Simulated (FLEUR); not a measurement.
## FePt (Tetraferroplatinum): a ladder in the k mesh

Two starts of FePt (Tetraferroplatinum) are run at each rung of the k mesh. Which rung is enough?

Method: PBE; all-electron FLAPW, Dirac cores, scalar-relativistic bands, in FLEUR MaX-R8.1.

## Step 1: The structure

It takes space group P4/mmm (No. 123, tetragonal). Conventional cell: a = 2.724 Å, b = 2.724 Å, c = 3.720 Å, α = 90.00°, β = 90.00°, γ = 90.00°. Nearest to Fe lie 8 Pt at 2.68 Å and 4 Fe at 2.72 Å. Pt has 8 Fe at 2.68 Å and 4 Pt at 2.72 Å nearest. Farther neighbours are not listed.

Coordinates:

```xyz
2
Lattice="2.7235 0.0000 0.0000 0.0000 2.7235 0.0000 0.0000 0.0000 3.7200" Properties=species:S:1:pos:R:3 pbc="T T T"
Fe    0.0000    0.0000    0.0000
Pt    1.3618    1.3618    1.8600
```

## Step 2: Rung 1 (mesh 4×4×2), start ferro +

The ladder starts at a coarse mesh; cost grows with the number of points.

inpgen writes inp.xml from crystal.txt; cutoffs, mixing, functional, smearing and local orbitals are then set in the file. The k list default-1 (kpts.xml, not shown) is a Γ-centred 4×4×2 mesh; where the ranks do not divide the number of points, some are split in two of half the weight.

Input file inp.xml:

```
<?xml version="1.0" encoding="UTF-8" standalone="no"?>
<fleurInput fleurInputVersion="0.39">
   <comment>
      FePt
   </comment>
   <calculationSetup>
      <cutoffs Kmax="3.6" Gmax="10.8" GmaxXC="10.8" numbands="0"/>
      <scfLoop itmax="120" minDistance="0.00002" maxIterBroyd="15" imix="Anderson" alpha="0.05" precondParam="0.0" spinf="2.0" sdNocoIR="T"/>
      <coreElectrons ctail="T" frcor="F" kcrel="0" coretail_lmax="0"/>
      <xcFunctional name="pbe" relativisticCorrections="F"/>
      <magnetism jspins="2"/>
      <soc l_soc="F" theta="0.0" phi="0.0" spav="F"/>
      <expertModes spex="0" secvar="F"/>
      <geometryOptimization l_f="F" forcealpha="1.0" forcemix="BFGS" epsdisp="0.00001" epsforce="0.00001"/>
      <ldaU l_linMix="F" mixParam="0.05" spinf="1.0"/>
   </calculationSetup>
   <cell>
      <bzIntegration valenceElectrons="32.0" mode="hist" fermiSmearingEnergy="0.00183747">
         <kPointListSelection listName="default-1"/>
         <xi:include xmlns:xi="http://www.w3.org/2001/XInclude" href="kpts.xml"> </xi:include>
      </bzIntegration>
      <xi:include xmlns:xi="http://www.w3.org/2001/XInclude" href="sym.xml"> </xi:include>
      <bulkLattice scale="1.0">
         <bravaisMatrix>
            <row-1>    5.1466691003480998     0.0000000000000000     0.0000000000000000</row-1>
            <row-2>    0.0000000000000000     5.1466691003480998     0.0000000000000000</row-2>
            <row-3>    0.0000000000000000     0.0000000000000000     7.0297811835120001</row-3>
         </bravaisMatrix>
      </bulkLattice>
   </cell>
   <atomSpecies>
      <species name="Iron (Fe) 2.800" element="Fe" atomicNumber="26">
         <mtSphere radius="2.47" gridPoints="817" logIncrement="0.015"/>
         <atomicCutoffs lmax="10" lnonsphr="8"/>
         <electronConfig flipSpins="F">
            <coreConfig>(1s1/2) (2s1/2) (2p1/2) (2p3/2)</coreConfig>
            <valenceConfig>(3s1/2) (3p1/2) (3p3/2) (4s1/2) (3d3/2) (3d5/2)</valenceConfig>
            <stateOccupation state="(3d3/2)" spinUp="1.4" spinDown="1.0"/>
            <stateOccupation state="(3d5/2)" spinUp="3.0" spinDown="0.6"/>
         </electronConfig>
         <energyParameters s="4" p="4" d="3" f="4"/>
         <lo type="SCLO" l="0" n="3" eDeriv="0"/>
         <lo type="SCLO" l="1" n="3" eDeriv="0"/>
      </species>
      <species name="Platinum (Pt)" element="Pt" atomicNumber="78">
         <mtSphere radius="2.47" gridPoints="817" logIncrement="0.016"/>
         <atomicCutoffs lmax="10" lnonsphr="8"/>
         <electronConfig flipSpins="F">
            <coreConfig>(1s1/2) (2s1/2) (2p1/2) (2p3/2) (3s1/2) (3p1/2) (3p3/2) (4s1/2) (3d3/2) (3d5/2) (4p1/2) (4p3/2) (5s1/2) (4d3/2) (4d5/2) (4f5/2) (4f7/2)</coreConfig>
            <valenceConfig>(5p1/2) (5p3/2) (6s1/2) (5d3/2) (5d5/2)</valenceConfig>
            <stateOccupation state="(6s1/2)" spinUp="0.500000" spinDown="0.500000"/>
            <stateOccupation state="(5d3/2)" spinUp="1.800000" spinDown="1.800000"/>
            <stateOccupation state="(5d5/2)" spinUp="2.700000" spinDown="2.700000"/>
         </electronConfig>
         <energyParameters s="6" p="6" d="5" f="5"/>
         <lo type="SCLO" l="1" n="5" eDeriv="0"/>
      </species>
   </atomSpecies>
   <atomGroups>
      <atomGroup species="Iron (Fe) 2.800">
         <relPos label="                   1">.0000000000 .0000000000 .0000000000</relPos>
         <force calculate="T" relaxXYZ="TTT"/>
      </atomGroup>
      <atomGroup species="Platinum (Pt)">
         <relPos label="                   2">1.000/2.000 1.000/2.000 1.000/2.000</relPos>
         <force calculate="T" relaxXYZ="TTT"/>
      </atomGroup>
   </atomGroups>
   <output dos="F" band="F" slice="F">
      <bandDOS minEnergy="-.5*Htr" maxEnergy="0.5*Htr" sigma="0.015" storeEVData="T"/>
      <plotting iplot="0" polar="F">
         <plot TwoD="T" vec1="  1.0  0.0  0.0" vec2="  0.0  1.0  0.0" vec3="  0.0  0.0  1.0" zero="  0.0  0.0  0.0" file="plot"/>
      </plotting>
      <moessbauerParams electricFieldGradient="F" isomerShift="F" coreHyperfine="F" valenceHyperfine="F"/>
   </output>
</fleurInput>
```

Input file crystal.txt:

```
FePt
&input film=F cartesian=F /
2.72350000000  0.00000000000  0.00000000000
0.00000000000  2.72350000000  0.00000000000
0.00000000000  0.00000000000  3.72000000000
1.8897261246
1.0 1.0 1.0

2
26 0.00000000000  0.00000000000  0.00000000000 : 2.800
78 0.50000000000  0.50000000000  0.50000000000

&kpt div1=4 div2=4 div3=2 gamma=T /
```

On the command line:

```sh
> OMP_NUM_THREADS=1 inpgen -f crystal.txt > inpgen.log  # inp.xml is then edited as shown
> OMP_NUM_THREADS=1 mpirun -n 4 fleur_MPI > fleur.log
```

What it wrote:

```text
Welcome to FLEUR        (www.flapw.de)
      MaX-Release 8.1          (www.max-centre.eu)

 ========== k-point set info ==========
 Selected k-point list: default-1
 k-point list type: mesh
 4 x 4 x 2
 Number of k points: 12

 ------------Calculation Setup---------------------------
 Number of MPI-tasks      :            4
 Number of PE/node        :            4
 Number of OMP-threads    :            1
 k-points in parallel     :            4
 pe's per k-point         :            1
 No of k-point loops      :            3
 Eigenvalue solver        :       lapack
 Number of basis functions:          164
 Approximate size of matrices (H+S) per k-point:         0.000 GB
 --------------------------------------------------------
 Iteration:     1   Distance:      38.33837012 me/bohr^3
 Iteration:     2   Distance:      16.43696733 me/bohr^3
 Iteration:     3   Distance:      12.83204352 me/bohr^3
 Iteration:     4   Distance:      10.58776097 me/bohr^3
 Iteration:     5   Distance:       8.01050619 me/bohr^3
 Iteration:     6   Distance:       4.69163298 me/bohr^3
 Iteration:     7   Distance:       2.17611377 me/bohr^3
 Iteration:     8   Distance:       0.76149705 me/bohr^3
 Iteration:     9   Distance:       0.56416783 me/bohr^3
 Iteration:    10   Distance:       0.72511289 me/bohr^3
 Iteration:    11   Distance:       0.21847783 me/bohr^3
 Iteration:    12   Distance:       0.23722773 me/bohr^3
 Iteration:    13   Distance:       0.07271926 me/bohr^3
 Iteration:    14   Distance:       0.05937899 me/bohr^3
 Iteration:    15   Distance:       0.01706466 me/bohr^3
 Iteration:    16   Distance:       0.01660188 me/bohr^3
 Iteration:    17   Distance:       0.01339759 me/bohr^3
 Iteration:    18   Distance:       0.00342826 me/bohr^3
 Iteration:    19   Distance:       0.00172796 me/bohr^3
 Iteration:    20   Distance:       0.00070217 me/bohr^3
 Iteration:    21   Distance:       0.00041771 me/bohr^3
 Iteration:    22   Distance:       0.00017587 me/bohr^3
 Iteration:    23   Distance:       0.00008641 me/bohr^3
 Iteration:    24   Distance:       0.00009352 me/bohr^3
 Iteration:    25   Distance:       0.00001259 me/bohr^3

 ********************************************************************
 Run finished successfully
 Stop message:
   all done
 ********************************************************************

--- out.xml (last complete iteration) ---
<iteration numberForCurrentRun="   25" overallNumber="   25">
         [... left out ...]
         <bandgap value="0.1183430327" units="eV"/>
         <sumValenceSingleParticleEnergies value="-18.3609012523" units="Htr"/>
         <FermiEnergy value="0.4332486435" units="Htr"/>
         <valenceDensity>
            <mtCharges spin="1">
               <mtCharge atomType="1" total="9.1283448" s="1.2267970" p="3.2496560" d="4.6164950" f="0.0260404"/>
               <mtCharge atomType="2" total="7.4504642" s="0.2543422" p="3.1815503" d="3.9820427" f="0.0251835"/>
            </mtCharges>
            <mtCharges spin="2">
               <mtCharge atomType="1" total="6.0588757" s="1.2137311" p="3.2528557" d="1.5596266" f="0.0241290"/>
               <mtCharge atomType="2" total="7.0486014" s="0.2728009" p="3.2137796" d="3.5350812" f="0.0213793"/>
            </mtCharges>
            <spinDependentCharge spin="1" total="17.7085839" interstitial="1.1297749" mtSpheres="16.5788090"/>
            <spinDependentCharge spin="2" total="14.2914161" interstitial="1.1839389" mtSpheres="13.1074771"/>
            <totalCharge value="32.0000000000"/>
         </valenceDensity>
         [... left out ...]
         <magneticMomentsInMTSpheres units="muBohr">
            <globalMagMoment atomType="1" vec="0.00000   0.00000   3.06947"/>
            <localMagMoment atomType="1" vec="0.00000   0.00000   3.06947"/>
            <globalMagMoment atomType="2" vec="0.00000   0.00000   0.40187"/>
            <localMagMoment atomType="2" vec="0.00000   0.00000   0.40187"/>
         </magneticMomentsInMTSpheres>
         [... left out ...]
         <totalEnergy value="   -19719.5485963662" units="Htr">
            <sumOfEigenvalues value="   -12061.7461811500">
               <coreElectrons value="-12043.3852798977"/>
               <valenceElectrons value="-18.3609012523"/>
            </sumOfEigenvalues>
            <densityCoulombPotentialIntegral value="-33922.5048116404"/>
            <densityEffectivePotentialIntegral value="-34462.7825613346"/>
            <chargeDenXCDenIntegral value="-413.2953903220"/>
            <FockExchangeEnergyValence value="0.0000000000"/>
            <FockExchangeEnergyCore value="0.0000000000"/>
         [... left out ...]
            <tkbTimesEntropy value="0.0003750313"/>
            <freeEnergy value="-19719.5489713975"/>
            <extrapolationTo0K value="-19719.5487838819"/>
         </totalEnergy>
         <densityConvergence units="me/bohr^3">
            <chargeDensity spin="1" distance="0.0000062088"/>
            <chargeDensity spin="2" distance="0.0000091973"/>
            <overallChargeDensity distance="0.0000093715"/>
            <spinDensity distance="0.0000125878"/>
         </densityConvergence>
      </iteration>
```

Elapsed: 13 s, on 4 MPI ranks of Arm Neoverse V1, shared host; peak memory 0.24 GiB.

Numbers from this step:

| Property | Result |
| --- | --- |
| free energy | -536596.2637 eV |
| program's band gap on this mesh (in a metal only a level spacing) | 0.1183 eV |
| magnetization | 3.417 μB |
| final state | ferromagnetic |
| largest moment | 3.069 μB |

After 25 cycles the largest moment stands at 3.07 μB.

## Step 3: Rung 1 (mesh 4×2×2), start antiferro q=(0,1/2,0) +-

The second start gives the energy difference between the two end states, the quantity that is followed up the ladder. Its q is in fractions of the primitive cell's reciprocal vectors.

The k list default-1 (kpts.xml, not shown) is a Γ-centred 4×2×2 mesh.

inp.xml, as its differences from that of step 2:

```diff
@@ -17,3 +17,3 @@
    <cell>
-      <bzIntegration valenceElectrons="32.0" mode="hist" fermiSmearingEnergy="0.00183747">
+      <bzIntegration valenceElectrons="64.0" mode="hist" fermiSmearingEnergy="0.00183747">
          <kPointListSelection listName="default-1"/>
@@ -25,3 +25,3 @@
             <row-1>    5.1466691003480998     0.0000000000000000     0.0000000000000000</row-1>
-            <row-2>    0.0000000000000000     5.1466691003480998     0.0000000000000000</row-2>
+            <row-2>    0.0000000000000000    10.2933382006961995     0.0000000000000000</row-2>
             <row-3>    0.0000000000000000     0.0000000000000000     7.0297811835120001</row-3>
@@ -39,2 +39,15 @@
             <stateOccupation state="(3d5/2)" spinUp="3.0" spinDown="0.6"/>
+         </electronConfig>
+         <energyParameters s="4" p="4" d="3" f="4"/>
+         <lo type="SCLO" l="0" n="3" eDeriv="0"/>
+         <lo type="SCLO" l="1" n="3" eDeriv="0"/>
+      </species>
+      <species name="Iron (Fe) -2.800" element="Fe" atomicNumber="26">
+         <mtSphere radius="2.47" gridPoints="817" logIncrement="0.015"/>
+         <atomicCutoffs lmax="10" lnonsphr="8"/>
+         <electronConfig flipSpins="F">
+            <coreConfig>(1s1/2) (2s1/2) (2p1/2) (2p3/2)</coreConfig>
+            <valenceConfig>(3s1/2) (3p1/2) (3p3/2) (4s1/2) (3d3/2) (3d5/2)</valenceConfig>
+            <stateOccupation state="(3d3/2)" spinUp="1.0" spinDown="1.4"/>
+            <stateOccupation state="(3d5/2)" spinUp="0.6" spinDown="3.0"/>
          </electronConfig>
@@ -63,4 +76,9 @@
       </atomGroup>
+      <atomGroup species="Iron (Fe) -2.800">
+         <relPos label="                   2">.0000000000 1.000/2.000 .0000000000</relPos>
+         <force calculate="T" relaxXYZ="TTT"/>
+      </atomGroup>
       <atomGroup species="Platinum (Pt)">
-         <relPos label="                   2">1.000/2.000 1.000/2.000 1.000/2.000</relPos>
+         <relPos label="                   3">1.000/2.000 1.000/4.000 1.000/2.000</relPos>
+         <relPos label="                   4">1.000/2.000 -1.000/4.000 1.000/2.000</relPos>
          <force calculate="T" relaxXYZ="TTT"/>
```

Input file crystal.txt:

```
FePt
&input film=F cartesian=F /
2.72350000000  0.00000000000  0.00000000000
0.00000000000  5.44700000000  0.00000000000
0.00000000000  0.00000000000  3.72000000000
1.8897261246
1.0 1.0 1.0

4
26 0.00000000000  0.00000000000  0.00000000000 : 2.800
26 0.00000000000  0.50000000000  0.00000000000 : -2.800
78 0.50000000000  0.25000000000  0.50000000000
78 0.50000000000  0.75000000000  0.50000000000

&kpt div1=4 div2=2 div3=2 gamma=T /
```

What it wrote:

```text
[banner, memory and clock lines left out]
Welcome to FLEUR        (www.flapw.de)
      MaX-Release 8.1          (www.max-centre.eu)

 ========== k-point set info ==========
 Selected k-point list: default-1
 k-point list type: mesh
 4 x 2 x 2
 Number of k points: 12

 [... set-up left out ...]
 Iteration:     1   Distance:      37.67610502 me/bohr^3
 Iteration:     2   Distance:      16.41059831 me/bohr^3
 Iteration:     3   Distance:      13.49512789 me/bohr^3
 Iteration:     4   Distance:      11.22128532 me/bohr^3
 Iteration:     5   Distance:       6.47178289 me/bohr^3
 Iteration:     6   Distance:       6.43834885 me/bohr^3
 Iteration:     7   Distance:       4.61429820 me/bohr^3
 Iteration:     8   Distance:       3.17342482 me/bohr^3
[... lines left out ...]
[... 14 iterations left out ...]
[... lines left out ...]
 Iteration:    29   Distance:       0.00010480 me/bohr^3
 Iteration:    30   Distance:       0.00008622 me/bohr^3
 Iteration:    31   Distance:       0.00006931 me/bohr^3
 Iteration:    32   Distance:       0.00005412 me/bohr^3
 Iteration:    33   Distance:       0.00003242 me/bohr^3
 Iteration:    34   Distance:       0.00001248 me/bohr^3

 ********************************************************************
 Run finished successfully
 Stop message:
   all done
 ********************************************************************

--- out.xml (last complete iteration) ---
<iteration numberForCurrentRun="   34" overallNumber="   34">
         [... left out ...]
         <bandgap value="0.0591327924" units="eV"/>
         <sumValenceSingleParticleEnergies value="-36.7724436691" units="Htr"/>
         <FermiEnergy value="0.4396124540" units="Htr"/>
         [... left out ...]
         <magneticMomentsInMTSpheres units="muBohr">
            <globalMagMoment atomType="1" vec="0.00000   0.00000   2.94202"/>
            <globalMagMoment atomType="2" vec="0.00000   0.00000  -2.94198"/>
            <globalMagMoment atomType="3" vec="0.00000   0.00000   0.00000"/>
         </magneticMomentsInMTSpheres>
         [... left out ...]
         <totalEnergy value="   -39439.0968122223" units="Htr">
            <sumOfEigenvalues value="   -24124.0489033761">
               <coreElectrons value="-24087.2764597069"/>
               <valenceElectrons value="-36.7724436691"/>
            </sumOfEigenvalues>
         [... left out ...]
            <freeEnergy value="-39439.0979418327"/>
            <extrapolationTo0K value="-39439.0973770275"/>
         </totalEnergy>
         <densityConvergence units="me/bohr^3">
            <chargeDensity spin="1" distance="0.0000070461"/>
            <chargeDensity spin="2" distance="0.0000075352"/>
            <overallChargeDensity distance="0.0000124806"/>
            <spinDensity distance="0.0000075557"/>
         </densityConvergence>
      </iteration>
```

Run time: 35 s. Hardware: 4 MPI ranks; peak memory 0.37 GiB; 2.3 min of CPU time.

Spin moment in the muffin-tin sphere by atom:

```tsv
atom	spin moment in the muffin-tin sphere (μB)
Fe1	2.94
Fe2	-2.94
Pt3	0.00
Pt4	0.00
```

This step gave:

| Item | Value |
| --- | --- |
| free energy | -1073192.5273 eV |
| program's band gap on this mesh (in a metal only a level spacing) | 0.05913 eV |
| magnetization | 0 μB |
| final state | antiferromagnetic |

This start lies +0.0 meV a seeded atom from the first; its largest moment is 2.94 μB.

(Continued in part 2 of 4.)

[Logs and program files are shortened in this print: banners, set-up blocks, solver, clock and traceback lines can be left out without a mark of their own.]

[Logs are printed without paths, hosts, clocks, repeated set-up lines and the standing remarks that a program may print on its own settings, such as how far it seeks lower states.]

[Hosts, paths, dates, database ids (printed as entryN), source tags and the programs' standing remarks are cut or masked in the printed files.]

[Where a cell is said to come from a database of computed structures, the database is the Materials Project.]
